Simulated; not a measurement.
Computed results, one entry a study.

## Generalised stacking fault on (111) (glide set) of a GaP-AlP solid solution (72 atoms) in motion

The cell holds 72 atoms: 18 Al, 36 P and 18 Ga. Cell: a = 6.683 Å, b = 11.576 Å, c = 19.233 Å, α = 90.0°, β = 83.3°, γ = 90.0°. It derives from GaP and AlP. zinc-blende GaP (a = 5.4569 A), cell with z along [111], 1 x 3 x 2 periods; the third cell vector is tilted by 0.333 of 1/2[11-2] and lengthened by 0.2 A, so the cell holds one fault (glide set); displaced by a Gaussian of 0.01 A; 18 of 36 Ga sites given to Al at random (lattice constant by Vegard's rule between GaP and AlP). The structure's axis is c.

* method: Kohn-Sham DFT, PBE, PAW (set soft_2), plane waves
* program: unnamed code
* settings of one run: cutoff 420 eV, 2×1×1 k-mesh, Fermi-Dirac occupations, smearing width 0.025 eV
* cost: 2 runs, 6.8 min in all on 8 threads of Arm Neoverse V2, shared host (the runs of this entry)
* notes: The pressure of 2.0 GPa is that of one thermal frame at a volume set beforehand, without the kinetic term. The host structure and its lattice constant were typed by rule, without a check against the phase diagram.
* mean temperature, second half: 525.3 K
* temperature swing, second half: 27.52 K
* free energy per atom: -1458.3870 eV/atom
* density: 3.209 g/cm³
* pressure: 2.013 GPa
* r.m.s. force component: 0.6904 eV/Å
* spacing of highest filled and lowest empty level: 1.517 eV
* wall time of the 2 DFT runs: 6.8 min

Over the second half of 190 fs the temperature averages 525 K with swings of 28 K r.m.s. The run spans 0.19 ps, too short for its means to be equilibrium values.

[Hosts, paths, dates, database ids (printed as entryN), source tags and the programs' standing remarks are cut or masked in the printed files.]
